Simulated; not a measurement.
# Transmission past a defect: SiC wire along [110], 4 atoms a period, H-terminated, Mn in place of one edge or surface Si, part 3 of 5

Aim: how much does this defect scatter, and at which energies?

DFT PBE, plane waves, PAW; relaxation of a wire's period (the session's first sound run).

So far. Step 2 (Relaxing the period): The cell's length comes to 3.138 Å with spin left out. Step 3 (Bands of the perfect wire): At the computed energy nearest the Fermi level there are 0 channels a spin; the gap is 4.62 eV.

## (4) Relaxing the junction

This step: DFT PBE, plane waves, PAW; relaxation of a junction in a wire, ends held.

System of this step: SiC wire along [110], 4 atoms a period, H-terminated, Mn in place of one edge or surface Si. The cell holds 90 atoms: 54 H, 17 Si, 18 C and 1 Mn. Its edges and angles: a = 11.580 Å, b = 10.749 Å, c = 28.246 Å, α = 90.0°, β = 90.0°, γ = 90.0°. Regions: held atoms, 60 atoms (36 H, 12 Si and 12 C); free atoms, 30 atoms (18 H, 5 Si, 6 C and 1 Mn). Vacuum lies along a and b. The structure's axis is c.

30 atoms at the defect are free to relax, while 60 stay where the perfect wire has them, so that the ends still repeat as a lead. The cutoff is set under the files' recommended one to save time.

Contents of input.yaml:

```yaml
crystal:
  lattice:
    - [11.58, 0.0, 0.0]
    - [0.0, 10.749, 0.0]
    - [0.0, 0.0, 28.246024136]
  atoms:
    - { symbol: H, position: [0.287120246, 0.53706541, 0.0] }
    - { symbol: Si, position: [0.367589594, 0.428076052, 0.0] }
    - { symbol: C, position: [0.65061819, 0.570227072, 0.0] }
    - { symbol: H, position: [0.707816418, 0.652152796, 0.0] }
    - { symbol: H, position: [0.706842532, 0.487419408, 0.0] }
    - { symbol: C, position: [0.458408212, 0.433441899, 0.055555556] }
    - { symbol: H, position: [0.488619038, 0.687049105, 0.055555556] }
    - { symbol: H, position: [0.511971577, 0.348164295, 0.055555556] }
    - { symbol: Si, position: [0.560481325, 0.570918001, 0.055555556] }
    - { symbol: H, position: [0.295578739, 0.312101722, 0.0] }
    - { symbol: H, position: [0.287120246, 0.53706541, 0.111111111] }
    - { symbol: Si, position: [0.367589594, 0.428076052, 0.111111111] }
    - { symbol: C, position: [0.65061819, 0.570227072, 0.111111111] }
    - { symbol: H, position: [0.707816418, 0.652152796, 0.111111111] }
    - { symbol: H, position: [0.706842532, 0.487419408, 0.111111111] }
    - { symbol: C, position: [0.458408212, 0.433441899, 0.166666667] }
    - { symbol: H, position: [0.488619038, 0.687049105, 0.166666667] }
    - { symbol: H, position: [0.511971577, 0.348164295, 0.166666667] }
    - { symbol: Si, position: [0.560481325, 0.570918001, 0.166666667] }
    - { symbol: H, position: [0.295578739, 0.312101722, 0.111111111] }
    - { symbol: H, position: [0.287120246, 0.53706541, 0.222222222] }
    - { symbol: Si, position: [0.367589594, 0.428076052, 0.222222222] }
    - { symbol: C, position: [0.65061819, 0.570227072, 0.222222222] }
    - { symbol: H, position: [0.707816418, 0.652152796, 0.222222222] }
    - { symbol: H, position: [0.706842532, 0.487419408, 0.222222222] }
    - { symbol: C, position: [0.458408212, 0.433441899, 0.277777778] }
    - { symbol: H, position: [0.488619038, 0.687049105, 0.277777778] }
    - { symbol: H, position: [0.511971577, 0.348164295, 0.277777778] }
    - { symbol: Si, position: [0.560481325, 0.570918001, 0.277777778] }
    - { symbol: H, position: [0.295578739, 0.312101722, 0.222222222] }
    - { symbol: H, position: [0.287120246, 0.53706541, 0.333333333] }
    - { symbol: Si, position: [0.367589594, 0.428076052, 0.333333333] }
    - { symbol: C, position: [0.65061819, 0.570227072, 0.333333333] }
    - { symbol: H, position: [0.707816418, 0.652152796, 0.333333333] }
    - { symbol: H, position: [0.706842532, 0.487419408, 0.333333333] }
    - { symbol: C, position: [0.458408212, 0.433441899, 0.388888889] }
    - { symbol: H, position: [0.488619038, 0.687049105, 0.388888889] }
    - { symbol: H, position: [0.511971577, 0.348164295, 0.388888889] }
    - { symbol: Si, position: [0.560481325, 0.570918001, 0.388888889] }
    - { symbol: H, position: [0.295578739, 0.312101722, 0.333333333] }
    - { symbol: H, position: [0.287120246, 0.53706541, 0.444444444] }
    - { symbol: Mn, position: [0.367589594, 0.428076052, 0.444444444], spin: 4.0 }
    - { symbol: C, position: [0.65061819, 0.570227072, 0.444444444] }
    - { symbol: H, position: [0.707816418, 0.652152796, 0.444444444] }
    - { symbol: H, position: [0.706842532, 0.487419408, 0.444444444] }
    - { symbol: C, position: [0.458408212, 0.433441899, 0.5] }
    - { symbol: H, position: [0.488619038, 0.687049105, 0.5] }
    - { symbol: H, position: [0.511971577, 0.348164295, 0.5] }
    - { symbol: Si, position: [0.560481325, 0.570918001, 0.5] }
    - { symbol: H, position: [0.295578739, 0.312101722, 0.444444444] }
    - { symbol: H, position: [0.287120246, 0.53706541, 0.555555556] }
    - { symbol: Si, position: [0.367589594, 0.428076052, 0.555555556] }
    - { symbol: C, position: [0.65061819, 0.570227072, 0.555555556] }
    - { symbol: H, position: [0.707816418, 0.652152796, 0.555555556] }
    - { symbol: H, position: [0.706842532, 0.487419408, 0.555555556] }
    - { symbol: C, position: [0.458408212, 0.433441899, 0.611111111] }
    - { symbol: H, position: [0.488619038, 0.687049105, 0.611111111] }
    - { symbol: H, position: [0.511971577, 0.348164295, 0.611111111] }
    - { symbol: Si, position: [0.560481325, 0.570918001, 0.611111111] }
    - { symbol: H, position: [0.295578739, 0.312101722, 0.555555556] }
    - { symbol: H, position: [0.287120246, 0.53706541, 0.666666667] }
    - { symbol: Si, position: [0.367589594, 0.428076052, 0.666666667] }
    - { symbol: C, position: [0.65061819, 0.570227072, 0.666666667] }
    - { symbol: H, position: [0.707816418, 0.652152796, 0.666666667] }
    - { symbol: H, position: [0.706842532, 0.487419408, 0.666666667] }
    - { symbol: C, position: [0.458408212, 0.433441899, 0.722222222] }
    - { symbol: H, position: [0.488619038, 0.687049105, 0.722222222] }
    - { symbol: H, position: [0.511971577, 0.348164295, 0.722222222] }
    - { symbol: Si, position: [0.560481325, 0.570918001, 0.722222222] }
    - { symbol: H, position: [0.295578739, 0.312101722, 0.666666667] }
    - { symbol: H, position: [0.287120246, 0.53706541, 0.777777778] }
    - { symbol: Si, position: [0.367589594, 0.428076052, 0.777777778] }
    - { symbol: C, position: [0.65061819, 0.570227072, 0.777777778] }
    - { symbol: H, position: [0.707816418, 0.652152796, 0.777777778] }
    - { symbol: H, position: [0.706842532, 0.487419408, 0.777777778] }
    - { symbol: C, position: [0.458408212, 0.433441899, 0.833333333] }
    - { symbol: H, position: [0.488619038, 0.687049105, 0.833333333] }
    - { symbol: H, position: [0.511971577, 0.348164295, 0.833333333] }
    - { symbol: Si, position: [0.560481325, 0.570918001, 0.833333333] }
    - { symbol: H, position: [0.295578739, 0.312101722, 0.777777778] }
    - { symbol: H, position: [0.287120246, 0.53706541, 0.888888889] }
    - { symbol: Si, position: [0.367589594, 0.428076052, 0.888888889] }
    - { symbol: C, position: [0.65061819, 0.570227072, 0.888888889] }
    - { symbol: H, position: [0.707816418, 0.652152796, 0.888888889] }
    - { symbol: H, position: [0.706842532, 0.487419408, 0.888888889] }
    - { symbol: C, position: [0.458408212, 0.433441899, 0.944444444] }
    - { symbol: H, position: [0.488619038, 0.687049105, 0.944444444] }
    - { symbol: H, position: [0.511971577, 0.348164295, 0.944444444] }
    - { symbol: Si, position: [0.560481325, 0.570918001, 0.944444444] }
    - { symbol: H, position: [0.295578739, 0.312101722, 0.888888889] }
magnetization:
  spin_polarized: true
kpoints:
  mp_grid: { grid: [1, 1, 1] }
scf:
  occupations: { method: fermi_dirac, width: 0.1 }
hamiltonian:
  xc: pbe
relax:
  constraints:
    - { sites: [0, 1, 2, 3, 4, 5, 6, 7, 8, 9, 10, 11, 12, 13, 14, 15, 16, 17, 18, 19, 20, 21, 22, 23, 24, 25, 26, 27, 28, 29, 60, 61, 62, 63, 64, 65, 66, 67, 68, 69, 70, 71, 72, 73, 74, 75, 76, 77, 78, 79, 80, 81, 82, 83, 84, 85, 86, 87, 88, 89] }
  f_tol: 0.06
  max_steps: 35
basis:
  ecutwfc: "350 eV"
```

The run is started by

```sh
$ dft run input.yaml --threads 4 --pin off --max-ram 16384MiB --backend cpu --events-out ev --progress --plain --runs-dir out
```

Numbers of over 12 decimals in the logs are rounded to 6 here.

What it wrote:

```text
[...]
Warning: crystal.symmetry: narrowed to the stabiliser of the relax constraints — unitary ops 2 → 1; lowered at sites 25, 26, 27, 28, 55, 56, 57, 58 (the operations that carried what is held of a site onto what its image site leaves free; the constrained walk keeps no symmetry that its constraints do not admit)
[...]
Crystal: 90 atoms, lattice volume = 3515.879 Å³
Basis set: ecut = 350 eV, 52301 PW (Γ), exchange–correlation on 144×144×360 points (8 copies of the dense FFT grid, shifted against one another)
Bands: 197, of which v1, the nominal top of the filled ones, is band 105 counted from 1 (104 counted from 0)
Symmetry: 1 space group operations
k-points: 1
[...]
Starting moments: Σ|m| = 4 μB on 1 of 90 sites
[...]
SCF iter   1: F=—  HF=-20140.368123 eV  |F-HF|=—  |Δ(HF+E_count)|=         —  Δρ=3.17e-2 (↑3.17e-2 ↓3.11e-2)  dr2=1.69e2  dr2_m=1.09e0  M=3.000 μB ∫|m|=3.608 μB  β_m=0.30  ethr=3.10e-3  ⟨swp⟩=8.5  Hψ=2216  notcnv=0  defer=89
[...]
spin=Collinear: Resta preconditioning applied to the charge; magnetization (m = ρ↑ − ρ↓) channel mixes plain (no charge-response kernel on spin).
SCF iter   2: F=—  HF=-20098.450302 eV  |F-HF|=—  |Δ(HF+E_count)|=    4.19e1  Δρ=1.88e-2 (↑1.55e-2 ↓1.88e-2)  dr2=3.70e1  dr2_m=1.47e0  M=2.279 μB ∫|m|=3.001 μB  β_m=0.30  ethr=3.10e-3  ⟨swp⟩=3.0  Hψ=824  notcnv=0  defer=160
[...]
spin=Collinear: LDOS preconditioning applied to the charge; magnetization (m = ρ↑ − ρ↓) channel mixes plain (no charge-response kernel on spin).
SCF iter   3: F=—  HF=-20090.085173 eV  |F-HF|=—  |Δ(HF+E_count)|=    8.37e0  Δρ=1.98e-2 (↑8.44e-3 ↓1.98e-2)  dr2=2.28e1  dr2_m=2.74e0  M=1.080 μB ∫|m|=2.384 μB  β_m=0.30  ethr=3.10e-3  ⟨swp⟩=5.0  Hψ=823  notcnv=0  defer=162
[...]
SCF iter  19: F=—  HF=-20087.352475 eV  |F-HF|=—  |Δ(HF+E_count)|=   5.29e-3  Δρ=1.55e-3 (↑8.53e-4 ↓1.55e-3)  dr2=5.11e-2  dr2_m=3.66e-2  M=1.066 μB ∫|m|=1.606 μB  β_m=0.30  ethr=1.22e-6  ⟨swp⟩=2.0  Hψ=378  notcnv=0  defer=160
[...]
spin-set hold released at iteration 19 (site moments' squared step at or under half its running peak, from the soft ceiling on): the magnetisation degrees of freedom join the quasi-Newton model from the next iteration; the mixer history was flushed
SCF iter  20: F=—  HF=-20087.353425 eV  |F-HF|=—  |Δ(HF+E_count)|=   9.50e-4  Δρ=1.30e-3 (↑6.86e-4 ↓1.30e-3)  dr2=3.59e-2  dr2_m=2.60e-2  M=1.055 μB ∫|m|=1.573 μB  β_m=0.49  ethr=1.22e-6  ⟨swp⟩=2.0  Hψ=442  notcnv=0  defer=160
[...]
SCF iter  25: F=-20087.361502 eV  HF=-20087.361507 eV  |F-HF|=4.88e-6  |Δ(HF+E_count)|=   9.43e-6  Δρ=1.62e-5 (↑1.62e-5 ↓1.51e-5)  dr2=2.38e-5  dr2_m=3.26e-6  M=1.017 μB ∫|m|=1.373 μB  ethr=1.03e-8  ⟨swp⟩=3.5  Hψ=865  notcnv=0
SCF 1 converged in 25 iterations: F = -20087.361502 eV  dr2 = 2.38e-5
[...]
relax step   1: F+E_penalty+E_count = -20087.36150176 eV  Δ(F+E_penalty+E_count) = +0.000e0 eV  max|allowed force component| = 8.581e-1 eV/Å  Δτ_max = 0.0000 Å  (25 SCF iters, dr2 threshold 9.00e-5 eV, accepted)
[...]
Starting moments: Σ|m| = 4 μB on 1 of 90 sites; this step starts from the density that it was given
[...]
SCF iter   8: F=-20087.427162 eV  HF=-20087.427165 eV  |F-HF|=3.45e-6  |Δ(HF+E_count)|=   9.52e-6  Δρ=9.66e-6 (↑7.90e-6 ↓9.66e-6)  dr2=8.52e-6  dr2_m=1.16e-6  M=1.038 μB ∫|m|=1.438 μB  ethr=1.08e-8  ⟨swp⟩=2.0  Hψ=960  notcnv=0
SCF 2 converged in 8 iterations: F = -20087.427162 eV  dr2 = 8.52e-6
relax step   2: F+E_penalty+E_count = -20087.42716163 eV  Δ(F+E_penalty+E_count) = -6.566e-2 eV  max|allowed force component| = 3.648e-1 eV/Å  Δτ_max = 0.0571 Å  (8 SCF iters, dr2 threshold 4.60e-5 eV, accepted)
SCF iter   1: F=—  HF=-20087.384365 eV  |F-HF|=—  |Δ(HF+E_count)|=         —  Δρ=2.34e-3 (↑2.34e-3 ↓1.91e-3)  dr2=4.37e-2  dr2_m=1.17e-1  M=1.042 μB ∫|m|=1.461 μB  β_m=0.30  ethr=2.35e-4  ⟨swp⟩=4.5  Hψ=865  notcnv=0  defer=154
[...]
SCF iter  11: F=-20087.441931 eV  HF=-20087.441932 eV  |F-HF|=4.66e-7  |Δ(HF+E_count)|=   1.43e-6  Δρ=3.72e-6 (↑3.13e-6 ↓3.72e-6)  dr2=8.88e-7  dr2_m=2.41e-7  M=1.115 μB ∫|m|=1.569 μB  ethr=6.29e-10  ⟨swp⟩=2.0  Hψ=920  notcnv=0
SCF 3 converged in 11 iterations: F = -20087.441931 eV  dr2 = 8.88e-7
[...]
relax step   3: F+E_penalty+E_count = -20087.44193124 eV  Δ(F+E_penalty+E_count) = -1.477e-2 eV  max|allowed force component| = 8.609e-2 eV/Å  Δτ_max = 0.0523 Å  (11 SCF iters, dr2 threshold 8.32e-6 eV, accepted)
[... from here on, the SCF cycles and remarks between the steps are left out ...]
relax step   4: F+E_penalty+E_count = -20087.45908188 eV  Δ(F+E_penalty+E_count) = -1.715e-2 eV  max|allowed force component| = 7.909e-1 eV/Å  Δτ_max = 0.0775 Å  (20 SCF iters, accepted)
relax step   5: F+E_penalty+E_count = -20087.52621893 eV  Δ(F+E_penalty+E_count) = -6.714e-2 eV  max|allowed force component| = 4.497e-1 eV/Å  Δτ_max = 0.1143 Å  (9 SCF iters, dr2 threshold 3.91e-5 eV, accepted)
relax step   6: F+E_penalty+E_count = -20087.55234559 eV  Δ(F+E_penalty+E_count) = -2.613e-2 eV  max|allowed force component| = 2.456e-1 eV/Å  Δτ_max = 0.1355 Å  (8 SCF iters, dr2 threshold 6.54e-5 eV, accepted)
relax step   7: F+E_penalty+E_count = -20087.56222812 eV  Δ(F+E_penalty+E_count) = -9.883e-3 eV  max|allowed force component| = 7.198e-2 eV/Å  Δτ_max = 0.0642 Å  (7 SCF iters, dr2 threshold 1.80e-5 eV, accepted)
relax step   8: F+E_penalty+E_count = -20087.56886526 eV  Δ(F+E_penalty+E_count) = -6.637e-3 eV  max|allowed force component| = 1.499e-1 eV/Å  Δτ_max = 0.1563 Å  (10 SCF iters, accepted)
relax step   9: F+E_penalty+E_count = -20087.57787807 eV  Δ(F+E_penalty+E_count) = -9.013e-3 eV  max|allowed force component| = 1.859e-1 eV/Å  Δτ_max = 0.1951 Å  (10 SCF iters, accepted)
relax step  10: F+E_penalty+E_count = -20087.59733451 eV  Δ(F+E_penalty+E_count) = -1.946e-2 eV  max|allowed force component| = 3.242e-1 eV/Å  Δτ_max = 0.1918 Å  (7 SCF iters, dr2 threshold 3.45e-5 eV, accepted)
relax step  11: F+E_penalty+E_count = -20087.64441270 eV  Δ(F+E_penalty+E_count) = -4.708e-2 eV  max|allowed force component| = 6.029e-1 eV/Å  Δτ_max = 0.1926 Å  (7 SCF iters, dr2 threshold 1.00e-4 eV, accepted)
relax step  12: F+E_penalty+E_count = -20087.72576118 eV  Δ(F+E_penalty+E_count) = -8.135e-2 eV  max|allowed force component| = 6.399e-1 eV/Å  Δτ_max = 0.1926 Å  (6 SCF iters, dr2 threshold 1.00e-4 eV, accepted)
[...]
atom  23  C     -0.03986334    -0.01432972     0.00104537
  atom  24  H      0.02096532     0.03106473     0.00044486
  atom  25  H      0.02142436    -0.02798324    -0.00062669
  atom  26  C     -0.01286379     0.02687381    -0.06154779
  atom  27  H     -0.00538781     0.01246175    -0.00821083
  atom  28  H      0.02284149    -0.02440811     0.00681036
  atom  29  Si    -0.02314899    -0.01815199     0.10768346
  atom  30  H     -0.00947597    -0.00802696    -0.00429214
  atom  31  H      0.00539208    -0.01005940     0.00309132
  atom  32  Si     0.00185249    -0.00291867     0.02622423
  atom  33  C      0.00234494     0.00080530     0.00927724
  atom  34  H      0.00097452    -0.00259854    -0.00097650
  atom  35  H     -0.00452273     0.00664943    -0.00278229
  atom  36  C     -0.00235180    -0.03133383    -0.01436629
  atom  37  H      0.00216207    -0.00328525     0.00158462
  atom  38  H     -0.01538996     0.02949828     0.00174679
  atom  39  Si    -0.00345640    -0.00253494    -0.00899441
  atom  40  H      0.00492241     0.00441511    -0.00008578
[...]
atom  79  Si     0.01065443    -0.00387685    -0.00229999
  atom  80  H     -0.00752015    -0.00736089     0.00008171
  atom  81  H     -0.00915834     0.00698593    -0.00014202
  atom  82  Si     0.01340838    -0.00194064     0.00079694
  atom  83  C     -0.04898665    -0.01195736     0.00141292
  atom  84  H      0.02091126     0.03093233    -0.00023321
  atom  85  H      0.02132668    -0.02804678    -0.00005979
  atom  86  C     -0.01498893     0.03553978    -0.00073388
  atom  87  H     -0.00412969     0.00802281    -0.00001421
  atom  88  H      0.01973698    -0.02763452     0.00001344
  atom  89  Si     0.00808604    -0.00515592     0.00006309
  atom  90  H     -0.00701016    -0.00711475    -0.00008700
  max |Σ_I F_I| component: 9.36e-5 eV/Å
--- Relaxed structure (24 steps of the walk, 23 accepted, 0 SCFs on fresh bases) ---
  F+E_penalty+E_count = -20088.06540898 eV   max|allowed force component| = 4.819e-2 eV/Å
  atoms:
    - { symbol: H, position: [0.287120246, 0.53706541, -5.555553979815405e-11] }
    - { symbol: Si, position: [0.367590, 0.428076052, -5.555553979815405e-11] }
    - { symbol: C, position: [0.65061819, 0.570227072, -5.555553979815405e-11] }
    - { symbol: H, position: [0.707816418, 0.652152796, -5.555553979815405e-11] }
    - { symbol: H, position: [0.706842532, 0.487419, -5.555553979815405e-11] }
    - { symbol: C, position: [0.458408, 0.433441899, 0.055556] }
    - { symbol: H, position: [0.488619038, 0.687049105, 0.055556] }
    - { symbol: H, position: [0.511971577, 0.348164295, 0.055556] }
    - { symbol: Si, position: [0.560481325, 0.570918001, 0.055556] }
    - { symbol: H, position: [0.295578739, 0.312101722, -5.555553979815405e-11] }
    - { symbol: H, position: [0.287120246, 0.53706541, 0.111111] }
    - { symbol: Si, position: [0.367590, 0.428076052, 0.111111] }
    - { symbol: C, position: [0.65061819, 0.570227072, 0.111111] }
    - { symbol: H, position: [0.707816418, 0.652152796, 0.111111] }
    - { symbol: H, position: [0.706842532, 0.487419, 0.111111] }
    - { symbol: C, position: [0.458408, 0.433441899, 0.166667] }
    - { symbol: H, position: [0.488619038, 0.687049105, 0.166667] }
    - { symbol: H, position: [0.511971577, 0.348164295, 0.166667] }
    - { symbol: Si, position: [0.560481325, 0.570918001, 0.166667] }
    - { symbol: H, position: [0.295578739, 0.312101722, 0.111111] }
    - { symbol: H, position: [0.287120246, 0.53706541, 0.222222] }
    - { symbol: Si, position: [0.367590, 0.428076052, 0.222222] }
    - { symbol: C, position: [0.65061819, 0.570227072, 0.222222] }
    - { symbol: H, position: [0.707816418, 0.652152796, 0.222222] }
    - { symbol: H, position: [0.706842532, 0.487419, 0.222222] }
    - { symbol: C, position: [0.458408, 0.433441899, 0.277778] }
    - { symbol: H, position: [0.488619038, 0.687049105, 0.277778] }
    - { symbol: H, position: [0.511971577, 0.348164295, 0.277778] }
    - { symbol: Si, position: [0.560481325, 0.570918001, 0.277778] }
    - { symbol: H, position: [0.295578739, 0.312101722, 0.222222] }
    - { symbol: H, position: [0.285734, 0.535989, 0.332551] }
    - { symbol: Si, position: [0.366513, 0.426961, 0.333198] }
    - { symbol: C, position: [0.649676, 0.569308, 0.333570] }
    - { symbol: H, position: [0.706930, 0.651370, 0.334177] }
    - { symbol: H, position: [0.706056, 0.486434, 0.333416] }
    - { symbol: C, position: [0.456935, 0.432690, 0.388677] }
    - { symbol: H, position: [0.490631, 0.685846, 0.390549] }
    - { symbol: H, position: [0.506858, 0.344960, 0.391981] }
    - { symbol: Si, position: [0.560308, 0.567888, 0.389799] }
    - { symbol: H, position: [0.294047, 0.311226, 0.332073] }
    - { symbol: H, position: [0.215521, 0.445907, 0.425023] }
    - { symbol: Mn, position: [0.353362, 0.430668, 0.445188] }
    - { symbol: C, position: [0.653515, 0.564614, 0.444373] }
    - { symbol: H, position: [0.712109, 0.645511, 0.444181] }
    - { symbol: H, position: [0.708128, 0.480484, 0.443855] }
    - { symbol: C, position: [0.462852, 0.429142, 0.499881] }
    - { symbol: H, position: [0.490840, 0.682119, 0.499153] }
    - { symbol: H, position: [0.513274, 0.341443, 0.498058] }
    - { symbol: Si, position: [0.562982, 0.565730, 0.499764] }
    - { symbol: H, position: [0.233744, 0.362734, 0.423173] }
    - { symbol: H, position: [0.288166, 0.532493, 0.554066] }
    - { symbol: Si, position: [0.370630, 0.424547, 0.554816] }
    - { symbol: C, position: [0.652732, 0.570558, 0.555696] }
    - { symbol: H, position: [0.708474, 0.653795, 0.555590] }
    - { symbol: H, position: [0.710355, 0.488722, 0.556354] }
    - { symbol: C, position: [0.459191, 0.433331, 0.611202] }
    - { symbol: H, position: [0.489178, 0.687106, 0.610773] }
    - { symbol: H, position: [0.513339, 0.348324, 0.611453] }
    - { symbol: Si, position: [0.561349, 0.571103, 0.610843] }
    - { symbol: H, position: [0.297705, 0.308845, 0.555943] }
    - { symbol: H, position: [0.287120246, 0.53706541, 0.666667] }
    - { symbol: Si, position: [0.367590, 0.428076052, 0.666667] }
    - { symbol: C, position: [0.65061819, 0.570227072, 0.666667] }
    - { symbol: H, position: [0.707816418, 0.652152796, 0.666667] }
    - { symbol: H, position: [0.706842532, 0.487419, 0.666667] }
    - { symbol: C, position: [0.458408, 0.433441899, 0.722222] }
    - { symbol: H, position: [0.488619038, 0.687049105, 0.722222] }
    - { symbol: H, position: [0.511971577, 0.348164295, 0.722222] }
    - { symbol: Si, position: [0.560481325, 0.570918001, 0.722222] }
    - { symbol: H, position: [0.295578739, 0.312101722, 0.666667] }
    - { symbol: H, position: [0.287120246, 0.53706541, 0.777778] }
    - { symbol: Si, position: [0.367590, 0.428076052, 0.777778] }
    - { symbol: C, position: [0.65061819, 0.570227072, 0.777778] }
    - { symbol: H, position: [0.707816418, 0.652152796, 0.777778] }
    - { symbol: H, position: [0.706842532, 0.487419, 0.777778] }
    - { symbol: C, position: [0.458408, 0.433441899, 0.833333] }
    - { symbol: H, position: [0.488619038, 0.687049105, 0.833333] }
    - { symbol: H, position: [0.511971577, 0.348164295, 0.833333] }
    - { symbol: Si, position: [0.560481325, 0.570918001, 0.833333] }
    - { symbol: H, position: [0.295578739, 0.312101722, 0.777778] }
    - { symbol: H, position: [0.287120246, 0.53706541, 0.888889] }
    - { symbol: Si, position: [0.367590, 0.428076052, 0.888889] }
    - { symbol: C, position: [0.65061819, 0.570227072, 0.888889] }
    - { symbol: H, position: [0.707816418, 0.652152796, 0.888889] }
    - { symbol: H, position: [0.706842532, 0.487419, 0.888889] }
    - { symbol: C, position: [0.458408, 0.433441899, 0.944444] }
    - { symbol: H, position: [0.488619038, 0.687049105, 0.944444] }
    - { symbol: H, position: [0.511971577, 0.348164295, 0.944444] }
    - { symbol: Si, position: [0.560481325, 0.570918001, 0.944444] }
    - { symbol: H, position: [0.295578739, 0.312101722, 0.888889] }
[key lines of the parts left out:]
SCF converged after 12 iterations
Magnetization: 3.0770 μB (106.0385 up, 102.9615 down)
Free energy (F): -20088.065409 eV
Fermi energy:    -2.065907 eV
```

Wall time 9.8 min (4 threads of Arm Neoverse V1, shared host); peak memory 3.4 GiB; 39 min of CPU time.

(Continued in part 4 of 5.)

[Logs are printed without paths, hosts, clocks, repeated set-up lines and the standing remarks that a program may print on its own settings, such as how far it seeks lower states.]

[Hosts, paths, dates, database ids (printed as entryN), source tags and the programs' standing remarks are cut or masked in the printed files.]
